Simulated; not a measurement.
# YBiS3 (model cell, started as cubic perovskite with Y in the octahedra), mode at Γ of 29.8i cm⁻¹, pattern of space group no. 9: energy from the parent against largest atomic shift, fitted and tested on a withheld row

System: YBiS3 (model cell, started as cubic perovskite with Y in the octahedra), mode at Γ of 29.8i cm⁻¹, pattern of space group no. 9, 2 Bi, 2 Y and 6 S in the cell. Cell as run: a = 7.232, b = 7.232, c = 7.232 Å, angles 90.5, 121.4, 118.1°, 10 atoms. From the study “YBiS3 in Ima2, a phase reached by a soft mode: a soft mode frozen in”.

Method: DFT PBEsol, scalar-relativistic, plane waves, PAW; PAW set soft_1. Settings shared by all rows: cutoff 420 eV, 6×6×6 k-mesh. How so shallow a well moves with the k mesh was not tested. Each path keeps the symmetry of its pattern, so a lower phase may lie along a pattern not tried. Spin-orbit coupling is left out, which can matter for the heavy elements here. The starting cell was built on a prototype and not taken from a measurement, so the phase need not exist.

The table, with one value held back:

```
largest atomic shift (Å)  energy from the parent (meV/atom)
                       0                              0.000
                    0.04                             -0.039
                    0.08                             -0.149
                    0.14                             -0.393
                    0.22                             -0.629
                    0.32                             -0.008
                    0.45                                  ?
```

Q: Fit the rows given and predict the energy from the parent at largest atomic shift = 0.45 Å.

**Law.** Measured from the parent, where it is zero, the energy is expanded in even powers of the amplitude, as for a mode whose two signs are alike. In symbols, E = c2 u² + c4 u⁴ + c6 u⁶, with energy from the parent in meV/atom.

**Fit.** Least squares on 5 rows gives c2 = -24.903, c4 = 249.204 and c6 = -66.1525.

```
largest atomic shift (Å)  computed      fit  computed − fit
                    0.04    -0.039  -0.0392          0.0002
                    0.08    -0.149  -0.1492          0.0002
                    0.14    -0.393  -0.3929         -0.0001
                    0.22    -0.629  -0.6290          0.0000
                    0.32    -0.008  -0.0080          0.0000
```

The quadratic term is negative, so the parent is unstable along this mode; the fit's minimum lies at u = 0.226 Å, 0.631 meV/atom down.

**Prediction.** At largest atomic shift = 0.45 Å the law predicts 4.6267 meV/atom. The computed value is 4.676 meV/atom, 0.0493 above the prediction (1.1 % of it). The row lies beyond the fitted rows, so this is an extrapolation. The miss is 350 times the rms residual of the fit, 0.0001.

So the prediction fails: the law follows the fitted rows but not this one.

Measured cost of this study's runs, whether or not they are used above (PBEsol, YBiS3, cutoff 420 eV), all on 8 threads of AMD EPYC 9B45 (Zen 5), shared host:

| run | atoms | k-mesh | q-mesh | runs | wall time |
| --- | --- | --- | --- | --- | --- |
| SCF | 5 | 4×4×4 | – | 1 | 0.38 s |
| cell relaxation | 5 | 8×8×8 | – | 3 | 1.1 to 2.5 s each |
| DFPT phonons | 5 | 8×8×8 | – | 1 | 11 s |
| DFPT phonons | 5 | 8×8×8 | 2×2×2 | 1 | 46 s |
| SCF | 10 | 8×6×6 | – | 9 | 1.3 to 3.9 s each |
| cell relaxation | 10 | 8×6×6 | – | 1 | 16 s |
| cell relaxation | 10 | 6×6×8 | – | 1 | 4.5 s |
| DFPT phonons | 10 | 6×6×8 | – | 1 | 60 s |
| SCF | 10 | 8×8×8 | – | 33 | 1.4 to 6.6 s each |
| cell relaxation | 10 | 8×8×8 | – | 6 | 5 to 90 s each |
| DFPT phonons | 10 | 8×8×8 | – | 2 | 3.2 to 4.6 min each |
| cell relaxation | 10 | 6×6×6 | – | 2 | 2.9 to 6.5 s each |
| DFPT phonons | 10 | 6×6×6 | – | 2 | 90 s to 3.1 min each |
| SCF | 10 | 6×6×6 | – | 7 | 3 to 4.4 s each |

[Logs are printed without paths, hosts, clocks, repeated set-up lines and the standing remarks that a program may print on its own settings, such as how far it seeks lower states.]

[Hosts, paths, dates, database ids (printed as entryN), source tags and the programs' standing remarks are cut or masked in the printed files.]
